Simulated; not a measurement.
# Calculated records

```json
{"subject": "SnPb2 (model cell, started as cuprite): relaxing the cell for a phonon run", "lattice_ang": [[6.5673, 0.0, 0.0], [0.0, 6.5673, 0.0], [0.0, 0.0, 6.5673]], "atoms": [["Sn", 0.0, 1.0, 1.0], ["Sn", 0.5, 0.5, 0.5], ["Pb", 0.25, 0.25, 0.25], ["Pb", 0.75, 0.75, 0.25], ["Pb", 0.75, 0.25, 0.75], ["Pb", 0.25, 0.75, 0.75]], "method": "DFT PBEsol, scalar-relativistic, plane waves, norm-conserving pseudopotentials", "program": "unnamed code", "settings_of_one_run": "cutoff 979.61 eV, 6×6×6 k-mesh, Methfessel-Paxton occupations, smearing width 0.2 eV", "cost": "4 runs, 2.6 min in all on 8 threads of Arm Neoverse N1, shared host (the runs of this entry)", "notes": "The structure was built from a prototype and need not be the compound’s stable phase. Spin-orbit coupling is left out, which can matter for the heavy elements here. The starting cell was built on a prototype and not taken from a measurement, so the phase need not exist.", "results": {"space_group_after_relaxation_within_0p01_a": "Pn-3m", "lattice_constant_a": "6.567 Å", "lattice_constant_b": "6.567 Å", "lattice_constant_c": "6.567 Å", "volume_per_atom": "47.2 Å³"}}
```

[Logs are printed without paths, hosts, clocks, repeated set-up lines and the standing remarks that a program may print on its own settings, such as how far it seeks lower states.]

[Hosts, paths, dates, database ids (printed as entryN), source tags and the programs' standing remarks are cut or masked in the printed files.]
